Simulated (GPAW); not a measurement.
```xyz
5
Lattice="2.950 0.000 0.000 1.475 2.555 0.000 0.000 0.000 25.387" Properties=species:S:1:pos:R:3 subject="C/Ti(0001): work function by functional and basis" method="GPAW, PAW setups; slab in vacuum (and 2 further levels or steps)" program="GPAW 26.7.0" settings_of_one_run="mode pw, cutoff 500 eV, PBE, k mesh (12, 12), fermi-dirac smearing, smearing width 0.1 eV, nbands 160, dipole on, probe 5.8 Å" cost="10 runs, 2.4 h in all on 1 thread of Arm Neoverse N1, shared host (the runs of this entry)" notes="The runs had no spin polarisation, so a magnetic state, which thin layers of d-metal atoms can have, wasn’t tested. The in-plane lattice was kept as typed, which isn’t the functional’s own and leaves some strain; spin-orbit coupling and temperature are left out." work_function_upper_and_lower_face="7.111 and 4.435 eV" dipole_along_the_normal="-0.111 e Å"
Ti    2.950    1.703    8.000
Ti    0.000    0.000   10.342
Ti    2.950    1.703   12.679
Ti    0.000    0.000   14.985
C     0.000    0.000   16.955
```

[Logs are printed without paths, hosts, clocks, repeated set-up lines and the standing remarks that a program may print on its own settings, such as how far it seeks lower states.]

[Hosts, paths, dates, database ids (printed as entryN), source tags and the programs' standing remarks are cut or masked in the printed files.]
